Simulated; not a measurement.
Computed results, one entry a study.

### LaScSe3 (model cell, started as cubic perovskite with Sc in the octahedra): phonons and vibrational spectra

The structure is cubic, space group Pm-3m (No. 221). The conventional cell has a = 5.117 Å, b = 5.117 Å, c = 5.117 Å, α = 90.00°, β = 90.00°, γ = 90.00°. Nearest to La lie 12 Se at 3.62 Å. Sc has 6 Se at 2.56 Å nearest. Nearest to Se lie 2 Sc at 2.56 Å and 4 La at 3.62 Å. Farther neighbours and most contacts between anions are not listed.

```xyz
5
Lattice="5.1172 0.0000 0.0000 0.0000 5.1172 0.0000 0.0000 0.0000 5.1172" Properties=species:S:1:pos:R:3 pbc="T T T"
La    0.0000    0.0000    0.0000
Sc    2.5586    2.5586    2.5586
Se    2.5586    2.5586    0.0000
Se    2.5586    0.0000    2.5586
Se    0.0000    2.5586    2.5586
```

* method: DFT PBE, scalar-relativistic, plane waves, PAW; PAW set soft_1
* program: unnamed code
* settings of one run: cutoff 420 eV, 8×8×8 k-mesh, 2×2×2 q-mesh, fixed occupations, PAW set soft 1
* cost: 2 runs, 13 min in all on 4 threads of Arm Neoverse V1, shared host (the runs of this entry)
* notes: The structure was built from a prototype and need not be the compound’s stable phase. The program’s warnings: metallic iterate and vibrations at or below zero. Spin-orbit coupling is left out, which can matter for the heavy elements here. The starting cell was built on a prototype and not taken from a measurement, so the phase need not exist. With the macroscopic field of the longitudinal modes the top of the zone-centre spectrum lies at 333 cm⁻¹, against 297 cm⁻¹ without it. These are harmonic frequencies at zero temperature: anharmonic shifts, linewidths and thermal expansion are left out.
* space group (within 0.01 Å): Pm-3m
* volume per atom: 26.8 Å³
* gap on the k-mesh: 0.782 eV
* highest optical mode at the zone centre (no LO-TO term): 297 cm⁻¹
* top of the zone-centre spectrum with the field: 333 cm⁻¹
* lowest optical zone-centre mode: -91.9 cm⁻¹
* mean high-frequency dielectric constant: 13.5
* largest Born charge (third of the trace): 5.61 e
* lowest mode on the q mesh (acoustic modes at Γ apart): -113 cm⁻¹
* highest frequency on the path or at a solved wavevector: 333 cm⁻¹
* imaginary modes on the 2×2×2 q mesh: yes

Modes are clearly imaginary (beyond 10i cm⁻¹) at 4 of the 4 irreducible wavevectors, most at q = (-0.5, -0.5, -0.5) (113.5i cm⁻¹), so this structure is not a minimum of the energy. Without the field, the optical modes at Γ span -92 to 297 cm⁻¹ (negative means imaginary).

[Logs are printed without paths, hosts, clocks, repeated set-up lines and the standing remarks that a program may print on its own settings, such as how far it seeks lower states.]

[Hosts, paths, dates, database ids (printed as entryN), source tags and the programs' standing remarks are cut or masked in the printed files.]
